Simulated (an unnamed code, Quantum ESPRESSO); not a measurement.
# The work function of W(110), 5 layers, one monolayer of Mg on longbridge sites, level by level, part 3 of 6

Wanted: work functions and the surface dipole of W(110), 5 layers, one monolayer of Mg on longbridge sites at several levels, with their cost.

Quantum ESPRESSO 7.5; plane-wave DFT, PBE, GBRV ultrasoft pseudopotentials; geometry and cross-check by the unnamed code with PAW datasets.

So far. Step 4 (Electrostatic potential): The vacuum is flat to 0.9 meV/Å, so its level is well defined. Inside the slab the curve depends on the local part of the pseudopotentials; only the vacuum level has a meaning of its own. Step 5 (Macroscopic average): Where the running mean is not flat inside, average.x's window, rounded to the grid, doesn't match the spacings there.

## Step 6: Valence density

plot_num = 0 writes the valence density.

The input, rho.in:

```
&inputpp
  prefix = 'scf'
  outdir = './out'
  filplot = 'rho.dat'
  plot_num = 0
/
```

On the command line:

```console
$ OMP_NUM_THREADS=1 mpirun -n 4 pp.x -in rho.in > rho.out
```

The program printed:

```text
[banner, memory and clock lines left out]
Program POST-PROC v.7.5 starts

          URL

     ./out/scf.save/

     IMPORTANT: XC functional enforced from input :
     Exchange-correlation= PBE
                           (   1   4   3   4   0   0   0)
     Any further DFT definition will be discarded
     Please, verify this is what you really want

     negative rho (up, down):  3.278E-01 0.000E+00

     Adding external electric field

     Computed dipole along edir(3) :
        Dipole                0.0644 Ry au,          0.1636 Debye
        Dipole field          0.0006 Ry au,

        Potential amp.       -0.0616 Ry
        Total length         50.6831 bohr

     Calling punch_plot, plot_num =   0
     Writing data to file  rho.dat
     Message from routine chdens:
     namelist plot not found or invalid, exiting
```

Numbers from this step:

| Item | Value |
| --- | --- |
| electrons by integration | 80.00 e |

The valence density, planar mean oscillates, so the rows of the table below give means over windows of 1 Å about each position, cut where the curve ends. Its maxima inside the range that stand out by 2 % of the span (Å: e/Å³): 8.5: 1.43, 10.7: 1.41, 12.6: 1.42, 15.2: 1.42, 17.1: 1.42, 19.7: 2.14. Its minima: 9.4: 0.352, 11.6: 0.349, 13.9: 0.338, 16.2: 0.350, 18.9: 0.164.

Mean over planes. Valence density, planar mean against z; means over each step:

z (Å), valence density, planar mean (e/Å³) and a bar:
```
        4       0.00 
        5       0.00 
        6       0.01 
        7       0.13 ###
        8       1.13 ##########################
        9       0.74 #################
       10       0.91 #####################
       11       0.98 #######################
       12       0.67 ###############
       13       1.21 ############################
       14       0.46 ###########
       15       1.31 ##############################
       16       0.51 ############
       17       1.17 ###########################
       18       0.66 ###############
       19       0.37 ########
       20       1.01 #######################
       21       0.05 #
       22       0.01 
       23       0.00 
       24       0.00
```

Valence density in the ca plane at fractional y = 0.500, with atoms of W and Mg within 0.2 Å of it. It is the smooth field of the valence electrons, not physical close to the nuclei.

Ten steps, logarithmic in the rise over the least value, from '0' (0 e/Å³) to '9' (25 e/Å³), each cell a mean:
```
22211122111222211122111110000000000000000000
44311111111344321111111112210000000000000000
66521111112566531111111136630000000000000000
25631111113653642111111159951000000000000000
56521111112565632111111148840000000000000000
55321111112355421111111113310000000000000000
33211121111233211112111111100000000000000000
22111122111122111122111111000000000000000000
```
Columns run along c (16.0 Å, from fractional 0.38 to 0.95 of the cell), rows up along a (2.7 Å). Atoms in or near the plane, at fractional coordinates: W at (0.38, 0.50), W at (0.54, 0.50), Mg at (0.71, 0.50).

The density integrates to 80.000 electrons, as the 80 of the input ask.

## Step 7: Projections on atomic orbitals

projwfc.x splits the states by atom and orbital; the spilling says how much the atomic basis misses.

The input, pdos.in:

```
&projwfc
  prefix = 'scf'
  outdir = './out'
  filpdos = 'pdos'
  Emin = -0.453
  Emax = 11.547
  DeltaE = 0.1
  ngauss = 0
  degauss = 0.01
/
```

On the command line:

```console
$ OMP_NUM_THREADS=1 mpirun -n 4 projwfc.x -in pdos.in > pdos.out
```

The program printed:

```text
[banner, memory and clock lines left out]
Program PROJWFC v.7.5 starts

          URL

     ./out/scf.save/

     IMPORTANT: XC functional enforced from input :
     Exchange-correlation= PBE
                           (   1   4   3   4   0   0   0)
     Any further DFT definition will be discarded
     Please, verify this is what you really want

     negative rho (up, down):  3.278E-01 0.000E+00

     Adding external electric field

     Computed dipole along edir(3) :
        Dipole                0.0644 Ry au,          0.1636 Debye
        Dipole field          0.0006 Ry au,

        Potential amp.       -0.0616 Ry
        Total length         50.6831 bohr

     Gaussian broadening (read from input): ngauss,degauss=   0    0.010000

     Calling projwave ....
     one sub-group per band group will be used

     linear algebra parallelized on   4 procs

  Problem Sizes
  natomwfc =           70
  nx       =           35
  nbnd     =           48
  nkstot   =           52
  npwx     =         1482
  nkb      =          149

     Atomic states used for projection
     (read from pseudopotential files):

     state #   1: atom   1 (W  ), wfc  1 (l=0 m= 1)
     state #   2: atom   1 (W  ), wfc  2 (l=1 m= 1)
     state #   3: atom   1 (W  ), wfc  2 (l=1 m= 2)
     state #   4: atom   1 (W  ), wfc  2 (l=1 m= 3)
     state #   5: atom   1 (W  ), wfc  3 (l=2 m= 1)
     state #   6: atom   1 (W  ), wfc  3 (l=2 m= 2)
     state #   7: atom   1 (W  ), wfc  3 (l=2 m= 3)
     state #   8: atom   1 (W  ), wfc  3 (l=2 m= 4)
     state #   9: atom   1 (W  ), wfc  3 (l=2 m= 5)
     state #  10: atom   1 (W  ), wfc  4 (l=0 m= 1)
     state #  11: atom   1 (W  ), wfc  5 (l=1 m= 1)
     state #  12: atom   1 (W  ), wfc  5 (l=1 m= 2)
     state #  13: atom   1 (W  ), wfc  5 (l=1 m= 3)
     state #  14: atom   2 (W  ), wfc  1 (l=0 m= 1)
     state #  15: atom   2 (W  ), wfc  2 (l=1 m= 1)
     state #  16: atom   2 (W  ), wfc  2 (l=1 m= 2)
     state #  17: atom   2 (W  ), wfc  2 (l=1 m= 3)
     state #  18: atom   2 (W  ), wfc  3 (l=2 m= 1)
     state #  19: atom   2 (W  ), wfc  3 (l=2 m= 2)
     state #  20: atom   2 (W  ), wfc  3 (l=2 m= 3)
     state #  21: atom   2 (W  ), wfc  3 (l=2 m= 4)
     state #  22: atom   2 (W  ), wfc  3 (l=2 m= 5)
     state #  23: atom   2 (W  ), wfc  4 (l=0 m= 1)
     state #  24: atom   2 (W  ), wfc  5 (l=1 m= 1)
     state #  25: atom   2 (W  ), wfc  5 (l=1 m= 2)
     state #  26: atom   2 (W  ), wfc  5 (l=1 m= 3)
     state #  27: atom   3 (W  ), wfc  1 (l=0 m= 1)
     state #  28: atom   3 (W  ), wfc  2 (l=1 m= 1)
     state #  29: atom   3 (W  ), wfc  2 (l=1 m= 2)
     state #  30: atom   3 (W  ), wfc  2 (l=1 m= 3)
     state #  31: atom   3 (W  ), wfc  3 (l=2 m= 1)
     state #  32: atom   3 (W  ), wfc  3 (l=2 m= 2)
     state #  33: atom   3 (W  ), wfc  3 (l=2 m= 3)
     state #  34: atom   3 (W  ), wfc  3 (l=2 m= 4)
     state #  35: atom   3 (W  ), wfc  3 (l=2 m= 5)
     state #  36: atom   3 (W  ), wfc  4 (l=0 m= 1)
     state #  37: atom   3 (W  ), wfc  5 (l=1 m= 1)
     state #  38: atom   3 (W  ), wfc  5 (l=1 m= 2)
     state #  39: atom   3 (W  ), wfc  5 (l=1 m= 3)
     state #  40: atom   4 (W  ), wfc  1 (l=0 m= 1)
     state #  41: atom   4 (W  ), wfc  2 (l=1 m= 1)
     state #  42: atom   4 (W  ), wfc  2 (l=1 m= 2)
     state #  43: atom   4 (W  ), wfc  2 (l=1 m= 3)
     state #  44: atom   4 (W  ), wfc  3 (l=2 m= 1)
     state #  45: atom   4 (W  ), wfc  3 (l=2 m= 2)
     state #  46: atom   4 (W  ), wfc  3 (l=2 m= 3)
     state #  47: atom   4 (W  ), wfc  3 (l=2 m= 4)
     state #  48: atom   4 (W  ), wfc  3 (l=2 m= 5)
     state #  49: atom   4 (W  ), wfc  4 (l=0 m= 1)
     state #  50: atom   4 (W  ), wfc  5 (l=1 m= 1)
     state #  51: atom   4 (W  ), wfc  5 (l=1 m= 2)
     state #  52: atom   4 (W  ), wfc  5 (l=1 m= 3)
     state #  53: atom   5 (W  ), wfc  1 (l=0 m= 1)
     state #  54: atom   5 (W  ), wfc  2 (l=1 m= 1)
     state #  55: atom   5 (W  ), wfc  2 (l=1 m= 2)
     state #  56: atom   5 (W  ), wfc  2 (l=1 m= 3)
     state #  57: atom   5 (W  ), wfc  3 (l=2 m= 1)
     state #  58: atom   5 (W  ), wfc  3 (l=2 m= 2)
     state #  59: atom   5 (W  ), wfc  3 (l=2 m= 3)
     state #  60: atom   5 (W  ), wfc  3 (l=2 m= 4)
     state #  61: atom   5 (W  ), wfc  3 (l=2 m= 5)
     state #  62: atom   5 (W  ), wfc  4 (l=0 m= 1)
     state #  63: atom   5 (W  ), wfc  5 (l=1 m= 1)
     state #  64: atom   5 (W  ), wfc  5 (l=1 m= 2)
     state #  65: atom   5 (W  ), wfc  5 (l=1 m= 3)
     state #  66: atom   6 (Mg ), wfc  1 (l=0 m= 1)
     state #  67: atom   6 (Mg ), wfc  2 (l=1 m= 1)
     state #  68: atom   6 (Mg ), wfc  2 (l=1 m= 2)
     state #  69: atom   6 (Mg ), wfc  2 (l=1 m= 3)
     state #  70: atom   6 (Mg ), wfc  3 (l=0 m= 1)

[... projections of each state ...]
Lowdin Charges:

     Atom #   1: total charge =  13.9801, s =  2.4056,
     Atom #   1: total charge =  13.9801, p =  6.9419, pz=  2.2517, px=  2.3484, py=  2.3418,
     Atom #   1: total charge =  13.9801, d =  4.6326, dz2=  0.8429, dxz=  0.8189, dyz=  1.0033, dx2-y2=  0.8493, dxy=  1.1182,
     Atom #   2: total charge =  13.9912, s =  2.3004,
     Atom #   2: total charge =  13.9912, p =  7.0386, pz=  2.3559, px=  2.3346, py=  2.3481,
     Atom #   2: total charge =  13.9912, d =  4.6522, dz2=  0.9906, dxz=  0.7521, dyz=  1.0525, dx2-y2=  0.8117, dxy=  1.0452,
     Atom #   3: total charge =  14.0030, s =  2.2992,
     Atom #   3: total charge =  14.0030, p =  7.0384, pz=  2.3504, px=  2.3427, py=  2.3454,
     Atom #   3: total charge =  14.0030, d =  4.6653, dz2=  0.9776, dxz=  0.7514, dyz=  1.0762, dx2-y2=  0.8264, dxy=  1.0337,
     Atom #   4: total charge =  13.9920, s =  2.3001,
     Atom #   4: total charge =  13.9920, p =  7.0650, pz=  2.3683, px=  2.3447, py=  2.3519,
     Atom #   4: total charge =  13.9920, d =  4.6269, dz2=  0.9899, dxz=  0.7409, dyz=  1.0365, dx2-y2=  0.8170, dxy=  1.0425,
     Atom #   5: total charge =  14.7825, s =  2.3988,
     Atom #   5: total charge =  14.7825, p =  7.5418, pz=  2.6311, px=  2.4664, py=  2.4443,
     Atom #   5: total charge =  14.7825, d =  4.8419, dz2=  1.0459, dxz=  0.8090, dyz=  1.0432, dx2-y2=  0.8411, dxy=  1.1027,
     Atom #   6: total charge =   8.9535, s =  2.9560,
     Atom #   6: total charge =   8.9535, p =  5.9976, pz=  1.9988, px=  1.9995, py=  1.9992,
     Atom #   6: total charge =   8.9535, d =  0.0000, dz2=  0.0000, dxz=  0.0000, dyz=  0.0000, dx2-y2=  0.0000, dxy=  0.0000,
     Spilling Parameter:   0.0037
```

This step gave:

| Property | Result |
| --- | --- |
| spilling of the projection | 0.0037 |

Projected DOS an atom over height of the atomic layer and energy from the Fermi level. Columns are the atomic layers from the bottom up.

Ten even steps from '0' (0.01 states/eV) to '9' (1.71 states/eV), each cell a mean:
```
655550
644451
544440
722240
611140
522271
933391
978890
657770
777660
798960
478670
122351
565551
365551
265530
244320
133210
011110
011000
000000
000000
```
Columns: height of the atomic layer (Å) from 8.3 to 19.7; rows upwards: energy from the Fermi level (eV) from -8.00 to 1.50.

The atomic orbitals miss 0.4 % of the occupied states; for empty states the projections can miss much more.

## Step 8: SCF with pw.x: open boundaries by the effective screening medium

Open boundaries by another road: assume_isolated = 'esm' with bc1, the slab centred on z = 0.

The input, esm.in:

```
&control
  prefix = 'esm'
  outdir = './out'
  pseudo_dir = './pseudo'
  calculation = 'scf'
  tprnfor = .true.
/
&system
  ibrav = 0
  nat = 6
  ntyp = 2
  ecutwfc = 40
  ecutrho = 200
  occupations = 'smearing'
  smearing = 'mv'
  degauss = 0.02
  assume_isolated = 'esm'
  esm_bc = 'bc1'
/
&electrons
  conv_thr = 1e-07
  mixing_beta = 0.4
  electron_maxstep = 120
  mixing_mode = 'local-TF'
/
ATOMIC_SPECIES
  W   183.8400  w_pbe_v1.2.uspp.F.UPF
  Mg  24.3050  mg_pbe_v1.4.uspp.F.UPF
CELL_PARAMETERS angstrom
  2.23445742850000 -1.58000000000000 0.00000000000000
  2.23445742850000 1.58000000000000 0.00000000000000
  0.00000000000000 0.00000000000000 27.93782971420000
ATOMIC_POSITIONS crystal
  W   0.000000000000 0.000000000000 -0.204031882998
  W   0.500000000000 0.500000000000 -0.124052247798
  W   0.000000000000 0.000000000000 -0.044072612598
  W   0.500000000000 0.500000000000 0.037138648825
  W   -0.000000000000 -0.000000000000 0.117347555478
  Mg  0.500000000000 0.500000000000 0.204031882998
K_POINTS automatic
  10 10 1 0 0 0
```

On the command line:

```console
$ OMP_NUM_THREADS=1 mpirun -n 4 pw.x -nk 4 -in esm.in > esm.out
```

The program printed:

```text
[banner, memory and clock lines left out]
Program PWSCF v.7.5 starts

          URL

     Message from routine setup:
     using ibrav=0 with symmetry is DISCOURAGED, use correct ibrav instead

     G-vector sticks info

     bravais-lattice index     =            0
     lattice parameter (alat)  =       5.1715  a.u.
     unit-cell volume          =    1331.2157 (a.u.)^3
     number of atoms/cell      =            6
     number of atomic types    =            2
     number of electrons       =        80.00
     number of Kohn-Sham states=           48
     kinetic-energy cutoff     =      40.0000  Ry
     charge density cutoff     =     200.0000  Ry
     scf convergence threshold =      1.0E-07
     mixing beta               =       0.4000
     number of iterations used =            8  local-TF  mixing
     Exchange-correlation=  SLA  PW   PBX  PBC
                           (   1   4   3   4   0   0   0)

     Effective Screening Medium Method
     Boundary Conditions: Vacuum-Slab-Vacuum
     total charge in unit cell        =   0.0000
     grid points for fit at edges     =        4

     celldm(1)=   5.171501  celldm(2)=   0.000000  celldm(3)=   0.000000
     celldm(4)=   0.000000  celldm(5)=   0.000000  celldm(6)=   0.000000

     crystal axes: (cart. coord. in units of alat)
               a(1) = (   0.816497  -0.577350   0.000000 )
               a(2) = (   0.816497   0.577350   0.000000 )
               a(3) = (   0.000000   0.000000  10.208806 )

     reciprocal axes: (cart. coord. in units 2 pi/alat)
               b(1) = (  0.612372 -0.866025  0.000000 )
               b(2) = (  0.612372  0.866025 -0.000000 )
               b(3) = ( -0.000000  0.000000  0.097955 )

     PseudoPot. # 1 for W  read from file:
     ./pseudo/w_pbe_v1.2.uspp.F.UPF
     Pseudo is Ultrasoft + core correction, Zval = 14.0
     Generated by new atomic code, or converted to UPF format
     Using radial grid of  923 points,  8 beta functions with:
                l(1) =   0
                l(2) =   0
                l(3) =   0
                l(4) =   1
                l(5) =   1
                l(6) =   2
                l(7) =   2
                l(8) =   3
     Q(r) pseudized with  6 coefficients,  rinner =    1.350   1.350   1.350
                                                       1.350   1.350   1.350
                                                       1.350

     PseudoPot. # 2 for Mg read from file:
     ./pseudo/mg_pbe_v1.4.uspp.F.UPF
     Pseudo is Ultrasoft, Zval = 10.0
     Generated by new atomic code, or converted to UPF format
     Using radial grid of  821 points,  7 beta functions with:
                l(1) =   0
                l(2) =   0
                l(3) =   0
                l(4) =   1
                l(5) =   1
                l(6) =   2
                l(7) =   2
[...]
estimated scf accuracy    <     445.10114762 Ry

     iteration #112     ecut=    40.00 Ry     beta= 0.40
     Davidson diagonalization with overlap
     ethr =  3.71E-03,  avg # of iterations =  1.2

     negative rho (up, down):  6.066E-01 0.000E+00

     total energy              =    -923.03128840 Ry
     estimated scf accuracy    <     125.36385893 Ry

     iteration #113     ecut=    40.00 Ry     beta= 0.40
     Davidson diagonalization with overlap
     ethr =  3.71E-03,  avg # of iterations =  1.0

     negative rho (up, down):  7.485E-01 0.000E+00

     total energy              =    -918.47091792 Ry
     estimated scf accuracy    <     210.99376897 Ry

     iteration #114     ecut=    40.00 Ry     beta= 0.40
     Davidson diagonalization with overlap
     ethr =  3.71E-03,  avg # of iterations =  8.6

     negative rho (up, down):  7.516E-01 0.000E+00

     total energy              =    -920.66432996 Ry
     estimated scf accuracy    <      19.36250557 Ry

     iteration #115     ecut=    40.00 Ry     beta= 0.40
     Davidson diagonalization with overlap
     ethr =  3.71E-03,  avg # of iterations =  1.6

     negative rho (up, down):  6.774E-01 0.000E+00

     total energy              =    -920.91168918 Ry
     estimated scf accuracy    <      23.33225750 Ry

     iteration #116     ecut=    40.00 Ry     beta= 0.40
     Davidson diagonalization with overlap
     ethr =  3.71E-03,  avg # of iterations =  1.0

     negative rho (up, down):  6.155E-01 0.000E+00

     total energy              =    -921.17765659 Ry
     estimated scf accuracy    <      18.51227779 Ry

     iteration #117     ecut=    40.00 Ry     beta= 0.40
     Davidson diagonalization with overlap
     ethr =  3.71E-03,  avg # of iterations =  1.0

     negative rho (up, down):  6.189E-01 0.000E+00

     total energy              =    -920.83881954 Ry
     estimated scf accuracy    <      25.49884915 Ry

     iteration #118     ecut=    40.00 Ry     beta= 0.40
     Davidson diagonalization with overlap
     ethr =  3.71E-03,  avg # of iterations =  1.3

     negative rho (up, down):  7.116E-01 0.000E+00

     total energy              =    -920.66871270 Ry
     estimated scf accuracy    <      20.82956662 Ry

     iteration #119     ecut=    40.00 Ry     beta= 0.40
     Davidson diagonalization with overlap
     ethr =  3.71E-03,  avg # of iterations =  1.0

     negative rho (up, down):  6.953E-01 0.000E+00

     total energy              =    -920.80287751 Ry
     estimated scf accuracy    <      28.93265324 Ry

     iteration #120     ecut=    40.00 Ry     beta= 0.40
     Davidson diagonalization with overlap
     ethr =  3.71E-03,  avg # of iterations =  1.0

     negative rho (up, down):  6.252E-01 0.000E+00

     total energy              =    -921.31324099 Ry
     estimated scf accuracy    <      30.20816831 Ry

     End of self-consistent calculation

     convergence NOT achieved after 120 iterations: stopping

     XML data file, charge density

Note: The following floating-point exceptions are signalling: IEEE_DIVIDE_BY_ZERO IEEE_UNDERFLOW_FLAG IEEE_DENORMAL
Note: The following floating-point exceptions are signalling: IEEE_DIVIDE_BY_ZERO IEEE_UNDERFLOW_FLAG IEEE_DENORMAL
Note: The following floating-point exceptions are signalling: IEEE_DIVIDE_BY_ZERO IEEE_UNDERFLOW_FLAG IEEE_DENORMAL
Note: The following floating-point exceptions are signalling: IEEE_DIVIDE_BY_ZERO IEEE_UNDERFLOW_FLAG IEEE_DENORMAL
```

The run ended without convergence. The estimated SCF accuracy went from 1.32e+03 Ry in the first cycle kept to 2.96 Ry at best and 30.2 Ry in the last.

More iterations help only where the error still falls; otherwise the mixing, the start or the set-up has to change.

[end of part 3 of 6]

[Logs are printed without paths, hosts, clocks, repeated set-up lines and the standing remarks that a program may print on its own settings, such as how far it seeks lower states.]

[Hosts, paths, dates, database ids (printed as entryN), source tags and the programs' standing remarks are cut or masked in the printed files.]

[Maps of the electrostatic potential energy from the unnamed code leave out the sawtooth potential of an applied field or a dipole correction, so their vacuum need not be flat; planar profiles and work functions include it.]
